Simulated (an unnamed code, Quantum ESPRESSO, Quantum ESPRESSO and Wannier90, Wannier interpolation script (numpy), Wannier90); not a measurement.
## 2H NiF2 monolayer: anomalous Hall and Nernst conductivities from Wannier functions

Aim: the intrinsic anomalous Hall and Nernst conductivities of 2H NiF2 monolayer, and how far they are converged.

Calculated with Quantum ESPRESSO and Wannier90; PBE, plane waves, spinors with spin–orbit coupling; Wannier interpolation.

**1. The structure**

The cell holds 3 atoms: 1 Ni and 2 F. Cell: a = 2.306 Å, b = 2.306 Å, c = 15.340 Å, α = 90.0°, β = 90.0°, γ = 120.0°. own sheet built from covalent radii, 13 A of vacuum; start for a relaxation. Vacuum lies along c.

 

**2. Coarse relaxation**

The built sheet is only a guess, so atoms and in-plane cell are relaxed first, cheaply: no spin–orbit coupling and a coarse mesh. The height of the cell is held.

input.yaml

```yaml
crystal:
  lattice:
    - [2.30594, 0.0, 0.0]
    - [-1.15297, 1.997003, 0.0]
    - [0.0, 0.0, 15.34]
  atoms:
    - { symbol: Ni, position: [0.0, 0.0, 0.5], spin: 2.0 }
    - { symbol: F, position: [0.33333333, 0.66666667, 0.57641072] }
    - { symbol: F, position: [0.33333333, 0.66666667, 0.42358928] }
magnetization:
  spin_polarized: true
kpoints:
  mp_grid: { grid: [8, 8, 1] }
scf:
  occupations: { method: fermi_dirac, width: 0.05 }
  max_iter: 100
  lower_state_search: "off"
hamiltonian:
  xc: pbe
  pseudopotentials: { kind: paw, paw: { folder: soft_1 } }
relax:
  adjacent_minimum: "off"
  f_tol: 0.05
  max_steps: 40
  cell: { fix: [c, alpha, beta] }
```

The run is started by

```console
$ dft run input.yaml --threads 4 --pin off --max-ram 10240MiB --backend cpu --events-out ev --progress --plain --runs-dir out
```

Numbers of over 12 decimals in the logs are rounded to 6 here.

What it wrote:

```text
Engine: dft, aarch64-unknown-linux-gnu
Pseudopotentials: kind: paw
Pseudopotential: Ni, paw, valence charge 18, recommended cutoff 420 eV (normal), soft_1/Ni.paw
Pseudopotential: F, paw, valence charge 7, recommended cutoff 420 eV (normal), soft_1/F.paw
Functional definition: PBE
  parameter kappa = 0.804
  parameter beta = 0.066725
[...]
cell:  # Å, volume = 112.0002 Å³
    - [2.903564, 0, 0.0]
    - [-1.451782, 2.514560, 0.0]
    - [0.0, 0.0, 15.34]
  atoms:
    - { symbol: Ni, position: [3.7007434429898756e-17, 3.2895496857430804e-17, 0.5] }
    - { symbol: F, position: [0.333333, 0.666667, 0.579492] }
    - { symbol: F, position: [0.333333, 0.666667, 0.420508] }
[key lines of the parts left out:]
SCF converged after 10 iterations
Magnetization: 2.0000 μB (17.0000 up, 15.0000 down)
Free energy (F): -7454.669976 eV
Fermi energy:    -3.150975 eV
P = ⅓ Tr σ = 0.0080 GPa (0.080 kbar)
```

The job ended after 16 s (4 threads of Arm Neoverse V2, shared host; peak memory 0.4 GiB).

Relaxation path:

```
step  energy less that of the first step (eV)  largest force component (eV/Å)  pressure (GPa)  volume (Å³)
   1                                   0.0000                          7.9590           50.30        70.64
   2                                  -2.4009                          4.2256           27.48        77.69
   3                                  -3.7082                          1.5812           11.93        85.08
   4                                  -4.1499                          0.3549            2.36        92.75
   5                                  -4.1769                          0.0583           -0.48        95.44
   6                                  -4.1772                          0.0210           -0.53        95.37
  7*                                  -4.5228                          0.0494            4.28        95.37
   8                                  -4.7343                          0.0374            1.64       103.76
   9                                  -4.7676                          0.0695            0.04       110.25
  10                                  -4.7688                          0.0015           -0.02       109.95
 11*                                  -4.8126                          0.0083            0.43       109.95
  12                                  -4.8148                          0.0046            0.13       111.44
  13                                  -4.8146                          0.0047            0.00       112.00
 14*                                  -4.8166                          0.0044            0.01       112.00
```

Relaxation steps marked * repeat the geometry before them on a plane-wave basis chosen anew for their cell, so energy and pressure can jump there.

The run keeps the 12 symmetry operations that it works with, so distortions that break them were not tested.

| cell as run | before | after | change |
| --- | --- | --- | --- |
| a (Å) | 2.306 | 2.904 | +25.9 % |
| b (Å) | 2.306 | 2.904 | +25.9 % |

The atoms that moved most (Å, along periodic axes as changes of fractional coordinates times the final cell, across vacuum about the mean position):

```csv
atom,dx,dy,dz,length
F3,0.000,0.000,-0.047,0.047
F2,0.000,0.000,0.047,0.047
```

The relaxed structure:

```
Ni F
1.0
     2.90356    0.00000    0.00000
    -1.45178    2.51456    0.00000
     0.00000    0.00000   15.34000
Ni F
1 2
Cartesian
  0.0000 0.0000 7.6700
  0.0000 1.6764 8.8894
  0.0000 1.6764 6.4506
```

**3. Relaxation**

A finer mesh and a tighter force limit finish the relaxation; a new start also renews the basis for the changed cell.

input.yaml, the sections that differ from step 2:

```yaml
crystal:
  lattice:
    - [2.9035641183, 0.0, 0.0]
    - [-1.4517820591, 2.514560288, 0.0]
    - [0.0, 0.0, 15.34]
  atoms:
    - { symbol: Ni, position: [0.0, 0.0, 0.5], spin: 2.0 }
    - { symbol: F, position: [0.3333333333, 0.6666666667, 0.5794917028] }
    - { symbol: F, position: [0.3333333333, 0.6666666667, 0.4205082972] }
kpoints:
  mp_grid: { grid: [9, 9, 1] }
relax:
  adjacent_minimum: "off"
  f_tol: 0.01
  max_steps: 60
  cell: { fix: [c, alpha, beta] }
# magnetization, scf, hamiltonian: as in step 2
```

What it wrote:

```text
[...]
Crystal: 3 atoms, lattice volume = 112.000 Å³
Basis set: ecut = 420 eV, 2163 PW (Γ), exchange–correlation on 40×40×216 points (8 copies of the dense FFT grid, shifted against one another)
Bands: 21, of which v1, the nominal top of the filled ones, is band 16 counted from 1 (15 counted from 0)
Symmetry: 12 space group operations
[...]
--- Relaxed structure (1 steps of the walk, 1 accepted, 1 SCFs on fresh bases) ---
[...]
cell:  # Å, volume = 112.0002 Å³
    - [2.903564, -2.886749076277029e-11, 0.0]
    - [-1.451782, 2.514560, 0.0]
    - [0.0, 0.0, 15.34]
  atoms:
    - { symbol: Ni, position: [0.0, -2.878355989888598e-17, 0.5] }
    - { symbol: F, position: [0.333333, 0.666667, 0.5794917028] }
    - { symbol: F, position: [0.333333, 0.666667, 0.4205082972] }
[key lines of the parts left out:]
SCF converged after 6 iterations
Magnetization: 2.0000 μB (17.0000 up, 15.0000 down)
Free energy (F): -7454.670092 eV
Fermi energy:    -3.151079 eV
P = ⅓ Tr σ = 0.0084 GPa (0.084 kbar)
```

The job ended after 3.2 s (4 threads; peak memory 0.41 GiB).

Little changed from the start: no atom moved by 0.005 Å and no cell edge by 0.1 %.

The relaxations use PAW potentials, the runs below norm-conserving ones.

**4. SCF on spinors**

Without spin–orbit coupling the anomalous Hall conductivity of a collinear magnet vanishes, so the run uses two-component states. It also sets the energy scale for the windows of the Wannier step. With the coupling on, the direction of the moments lowers the symmetry and decides which components may be finite.

Starting order: parallel moments, majority spin along (0.00, 0.00, 1.00).

scf.in

```
&control
  calculation = 'scf', prefix = 'w', outdir = './tmp', pseudo_dir = './pseudo'
/
&system
  ibrav = 0, nat = 3, ntyp = 2
  ecutwfc = 83
  occupations = 'smearing', smearing = 'fd', degauss = 0.003675
  nbnd = 39
  noncolin = .true., lspinorb = .true.
  starting_magnetization(1) = 0.167, angle1(1) = 0.0000, angle2(1) = 0.0000
/
&electrons
  conv_thr = 1e-09, mixing_beta = 0.1, mixing_mode = 'TF', electron_maxstep = 100
/
CELL_PARAMETERS angstrom
 2.90356412 -0.00000000 0.00000000
 -1.45178206 2.51456029 0.00000000
 0.00000000 0.00000000 15.34000000
ATOMIC_SPECIES
 Ni 1.0 Ni.upf
 F 1.0 F.upf
ATOMIC_POSITIONS crystal
 Ni 0.00000000 -0.00000000 0.50000000
 F 0.33333333 0.66666667 0.57949170
 F 0.33333333 0.66666667 0.42050830
K_POINTS automatic
 8 8 1 0 0 0
```

The run is started by

```console
$ OMP_NUM_THREADS=1 mpirun -n 4 pw.x -nk 4 -in scf.in > scf.out
```

What it wrote:

```text
[excerpt: banner, timings and solver notes left out]
Program PWSCF v.7.5 starts
     bravais-lattice index     =            0
     lattice parameter (alat)  =       5.4869  a.u.
     unit-cell volume          =     755.8149 (a.u.)^3
     number of atoms/cell      =            3
     number of atomic types    =            2
     number of electrons       =        32.00
     number of Kohn-Sham states=           39
     kinetic-energy cutoff     =      83.0000  Ry
     charge density cutoff     =     332.0000  Ry
     scf convergence threshold =      1.0E-09
     mixing beta               =       0.1000
     number of iterations used =            8  TF        mixing
     Exchange-correlation= PBE
                           (   1   4   3   4   0   0   0)
     Noncollinear calculation with spin-orbit
     celldm(1)=   5.486941  celldm(2)=   0.000000  celldm(3)=   0.000000
     celldm(4)=   0.000000  celldm(5)=   0.000000  celldm(6)=   0.000000
     crystal axes: (cart. coord. in units of alat)
               a(1) = (   1.000000  -0.000000   0.000000 )
               a(2) = (  -0.500000   0.866025   0.000000 )
               a(3) = (   0.000000   0.000000   5.283162 )
     reciprocal axes: (cart. coord. in units 2 pi/alat)
               b(1) = (  1.000000  0.577350 -0.000000 )
               b(2) = (  0.000000  1.154701 -0.000000 )
               b(3) = ( -0.000000 -0.000000  0.189281 )
     PseudoPot. # 1 for Ni read from file:
     ./pseudo/Ni.upf
     Pseudo is Norm-conserving + core correction, Zval = 18.0
     Generated using ONCVPSP code by D. R. Hamann
     PseudoPot. # 2 for F  read from file:
     ./pseudo/F.upf
     Pseudo is Norm-conserving + core correction, Zval =  7.0
     Generated using ONCVPSP code by D. R. Hamann
     atomic species   valence    mass     pseudopotential
     Ni               18.00     1.00000     Ni( 1.00)
     F                 7.00     1.00000     F ( 1.00)
     12 Sym. Ops. (no inversion) found
   Cartesian axes
     site n.     atom                  positions (alat units)
         1        Ni     tau(   1) = (   0.0000000   0.0000000   2.6415811  )
         2        F      tau(   2) = (  -0.0000000   0.5773503   3.0615486  )
         3        F      tau(   3) = (  -0.0000000   0.5773503   2.2216135  )
     number of k points=    15  Fermi-Dirac smearing, width (Ry)=  0.0037
                       cart. coord. in units 2pi/alat
        k(    1) = (   0.0000000   0.0000000   0.0000000), wk =   0.0156250
[... cut ...]
    -5.8834  -5.4227  -4.8905  -4.8564  -4.8386  -4.4619  -3.5921  -3.4123
    -2.9563  -2.6158   2.2083   2.5030   6.2430   6.3973   6.4273
          k =-0.1250 0.5052 0.0000 (  9670 PWs)   bands (ev):
  -107.8270-106.0286 -69.5012 -69.0674 -67.1463 -66.5277 -66.1761 -65.4656
   -26.2337 -25.9318 -25.8227 -25.5083  -9.5028  -9.2178  -9.1082  -8.7471
    -8.4375  -8.3873  -8.3377  -7.7507  -7.5433  -7.4447  -7.2462  -6.5079
    -5.7945  -5.2261  -5.0733  -4.8060  -4.7748  -4.4444  -3.8030  -3.3486
    -2.8390  -2.5057   3.7286   3.9922   5.9057   6.2324   8.2173
          k =-0.2500 0.4330 0.0000 (  9656 PWs)   bands (ev):
  -107.8270-106.0286 -69.5011 -69.0675 -67.1461 -66.5274 -66.1761 -65.4658
   -26.2352 -25.9325 -25.8227 -25.5083  -9.2286  -9.1826  -8.9452  -8.7728
    -8.4604  -8.3296  -8.1689  -8.0607  -7.7704  -7.5971  -7.2990  -6.5153
    -5.8406  -5.3053  -5.1257  -4.7841  -4.7616  -4.3357  -3.8904  -3.2690
    -2.8747  -2.4881   3.5608   3.8436   6.8215   7.1225   8.0437
          k =-0.2500 0.5774 0.0000 (  9690 PWs)   bands (ev):
  -107.8268-106.0284 -69.5011 -69.0690 -67.1479 -66.5291 -66.1762 -65.4682
   -26.1892 -25.8847 -25.7942 -25.4786  -9.3495  -9.1381  -8.8628  -8.6908
    -8.4643  -8.3712  -8.3325  -8.0646  -8.0494  -7.6612  -7.4937  -6.5521
    -5.6948  -5.3552  -5.2133  -4.7682  -4.6151  -4.2629  -4.1218  -3.1882
    -2.8250  -2.4479   4.5901   4.7853   5.8088   6.2230   9.4806
     the Fermi energy is    -3.1198 ev
!    total energy              =    -434.08882291 Ry
     estimated scf accuracy    <          5.2E-10 Ry
     smearing contrib. (-TS)   =      -0.00161789 Ry
     internal energy E=F+TS    =    -434.08720502 Ry
     The total energy is F=E-TS. E is the sum of the following terms:
     one-electron contribution =   -1759.44498574 Ry
     hartree contribution      =     882.78639048 Ry
     xc contribution           =     -64.86654876 Ry
     ewald contribution        =     507.43793900 Ry
     total magnetization       =    -0.00     0.00     1.99 Bohr mag/cell
     absolute magnetization    =     2.05 Bohr mag/cell
     convergence has been achieved in  45 iterations
     XML data file, charge density, pseudopotentials, collected wavefunctions
     Called by init_run:
     Called by electrons:
     Called by c_bands:
     Called by *egterg:
     Called by h_psi:
     General routines
     Parallel routines
=------------------------------------------------------------------------------=
   JOB DONE.
=------------------------------------------------------------------------------=
=------------------------------------------------------------------------------=
   JOB DONE.
=------------------------------------------------------------------------------=
```

Read from the output:

```yaml
fermi_energy: -3.120 eV
magnetization: 0, 0, 1.99 μB
absolute_magnetization: 2.05 μB
```

Spin moment in the sphere by atom:

```csv
atom,x (μB),y (μB),z (μB),size
Ni1,0.00,0.00,1.62,1.62
F2,0.00,0.00,0.16,0.16
F3,0.00,0.00,0.16,0.16
```

The run ends ferromagnetic, in the typed pattern.

**5. Reference path**

A path that lies mostly off the mesh serves as the test of the interpolation.

bands.in

```
&control
  calculation = 'bands', prefix = 'w', outdir = './tmp', pseudo_dir = './pseudo', verbosity = 'low'
/
&system
  ibrav = 0, nat = 3, ntyp = 2
  ecutwfc = 83
  occupations = 'smearing', smearing = 'fd', degauss = 0.003675
  nbnd = 39
  noncolin = .true., lspinorb = .true.
  starting_magnetization(1) = 0.167, angle1(1) = 0.0000, angle2(1) = 0.0000
/
&electrons
  conv_thr = 1e-09, mixing_beta = 0.1, mixing_mode = 'TF', electron_maxstep = 100, diago_full_acc = .true.
/
CELL_PARAMETERS angstrom
 2.90356412 -0.00000000 0.00000000
 -1.45178206 2.51456029 0.00000000
 0.00000000 0.00000000 15.34000000
ATOMIC_SPECIES
 Ni 1.0 Ni.upf
 F 1.0 F.upf
ATOMIC_POSITIONS crystal
 Ni 0.00000000 -0.00000000 0.50000000
 F 0.33333333 0.66666667 0.57949170
 F 0.33333333 0.66666667 0.42050830
K_POINTS crystal_b
4
 0.00000000 0.00000000 0.00000000 10
 0.50000000 -0.00000000 0.00000000 10
 0.33333333 0.33333333 0.00000000 10
 0.00000000 0.00000000 0.00000000 10
```

The run is started by

```console
$ OMP_NUM_THREADS=1 mpirun -n 4 pw.x -nk 4 -in bands.in > bands.out
```

What it wrote:

```text
[excerpt: banner, timings and solver notes left out]
[banner, memory and clock lines left out]
     bravais-lattice index     =            0
     lattice parameter (alat)  =       5.4869  a.u.
     unit-cell volume          =     755.8149 (a.u.)^3
     number of atoms/cell      =            3
     number of atomic types    =            2
     number of electrons       =        32.00
     number of Kohn-Sham states=           39
     kinetic-energy cutoff     =      83.0000  Ry
     charge density cutoff     =     332.0000  Ry
     Exchange-correlation= PBE
[...]
-3.0745  -2.9658  -0.6187  -0.3783   3.5628   3.6487   4.1338
          k = 0.0000 0.0000 0.0000 (  9499 PWs)   bands (ev):
  -107.8289-106.0307 -69.5016 -69.0538 -67.1281 -66.5120 -66.1759 -65.4446
   -26.6701 -26.3802 -26.0857 -25.7823  -9.7115  -9.4710  -7.8886  -7.8685
    -7.8204  -7.7536  -7.3761  -7.3723  -6.8082  -6.7589  -6.7524  -6.4746
    -5.4983  -5.4055  -5.3240  -4.6050  -4.5150  -4.3866  -3.4459  -3.3084
    -3.0702  -2.9754  -0.7519  -0.5150   3.4580   3.5433   4.0596
     XML data file, pseudopotentials, collected wavefunctions
```

**6. Non-self-consistent run**

This interface needs every point of a uniform mesh, without symmetry, and many empty states for the outer window.

nscf.in

```
&control
  calculation = 'nscf', prefix = 'w', outdir = './tmp', pseudo_dir = './pseudo', verbosity = 'low'
/
&system
  ibrav = 0, nat = 3, ntyp = 2
  ecutwfc = 83
  occupations = 'smearing', smearing = 'fd', degauss = 0.003675
  nbnd = 102
  noncolin = .true., lspinorb = .true.
  starting_magnetization(1) = 0.167, angle1(1) = 0.0000, angle2(1) = 0.0000
  nosym = .true., noinv = .true.
/
&electrons
  conv_thr = 1e-09, mixing_beta = 0.1, mixing_mode = 'TF', electron_maxstep = 100, diago_full_acc = .true.
/
CELL_PARAMETERS angstrom
 2.90356412 -0.00000000 0.00000000
 -1.45178206 2.51456029 0.00000000
 0.00000000 0.00000000 15.34000000
ATOMIC_SPECIES
 Ni 1.0 Ni.upf
 F 1.0 F.upf
ATOMIC_POSITIONS crystal
 Ni 0.00000000 -0.00000000 0.50000000
 F 0.33333333 0.66666667 0.57949170
 F 0.33333333 0.66666667 0.42050830
K_POINTS crystal
25
 0.0000000000 0.0000000000 0.0000000000 0.04000000
 0.0000000000 0.2000000000 0.0000000000 0.04000000
 0.0000000000 0.4000000000 0.0000000000 0.04000000
 ... (the rest of the uniform mesh)
```

The run is started by

```console
$ OMP_NUM_THREADS=1 mpirun -n 4 pw.x -nk 4 -in nscf.in > nscf.out
```

What it wrote:

```text
[excerpt: banner, timings and solver notes left out]
[banner, memory and clock lines left out]
     bravais-lattice index     =            0
     lattice parameter (alat)  =       5.4869  a.u.
     unit-cell volume          =     755.8149 (a.u.)^3
     number of atoms/cell      =            3
     number of atomic types    =            2
     number of electrons       =        32.00
     number of Kohn-Sham states=          102
     kinetic-energy cutoff     =      83.0000  Ry
     charge density cutoff     =     332.0000  Ry
[...]
16.9165  16.9726  16.9747  16.9786  17.6539  17.6745  18.7184  18.7488
    19.0229  19.0803  19.2267  19.2581  19.3673  19.4332  20.4437  20.5156
    20.7796  20.8328  22.2569  22.3252  22.3987  22.5814  22.8877  22.9536
    23.3703  23.4371  24.1812  24.3815  25.5332  25.6058  25.8521  25.8975
    27.1297  27.1943  27.6036  27.6599  28.7184  28.7726
     the Fermi energy is    -3.1170 ev
     (compare with:    -3.1198 eV, computed in scf)
     XML data file, pseudopotentials, collected wavefunctions
```

**7. Overlaps, projections and spin matrices**

Overlaps between neighbouring points give spreads and the position operator; the spin matrices serve the spin current.

pw2wan.in

```
&inputpp
  outdir = './tmp', prefix = 'w', seedname = 'w'
  write_mmn = .true., write_amn = .true., write_spn = .true., spn_formatted = .true.
/
```

The run is started by

```console
$ OMP_NUM_THREADS=1 mpirun -n 4 pw2wannier90.x -in pw2wan.in > pw2wannier90.out
```

What it wrote:

```text
[excerpt: banner, timings and solver notes left out]
[banner, memory and clock lines left out]
     Reading nscf_save data
     ./tmp/w.save/
     IMPORTANT: XC functional enforced from input :
     Exchange-correlation= PBE
                           (   1   4   3   4   0   0   0)
     Any further DFT definition will be discarded
     Please, verify this is what you really want
     Reading collected, re-writing distributed wavefunctions
      Spin CASE ( non-collinear )
  Wannier mode is: standalone
  -----------------
  *** Reading nnkp
  -----------------
[...]
0.000000    0.000000    2.641581  2  1  1    1.000000
[... cut ...]
  *** Compute  A projections
  Number of local k points =       25
  AMN calculated
  ---------------
  *** Compute  M
  ---------------
  Number of local k points =       25
  MMN calculated
  ------------------
  *** Compute  Spin
  ------------------
  Number of local k points =       25
  SPIN calculated
  *** Orbital terms are not computed
  *** SHC terms are not computed
  ----------------
  *** Write bands
  ----------------
  *** Plot info is not printed
  *** Parity info is not printed
  ------------
  *** Stop pp
  ------------
     Internal routines:
     Internal routines:
```

Hardware: 4 MPI ranks.

(Part 1 of 3 ends here.)

[Logs and program files are shortened in this print: banners, set-up blocks, solver, clock and traceback lines can be left out without a mark of their own.]

[Logs are printed without paths, hosts, clocks, repeated set-up lines and the standing remarks that a program may print on its own settings, such as how far it seeks lower states.]

[Hosts, paths, dates, database ids (printed as entryN), source tags and the programs' standing remarks are cut or masked in the printed files.]

[Where a cell is said to come from a database of computed structures, the database is the Materials Project.]

[Lattice constants of own cells that a recipe calls measured were typed without a cited source.]
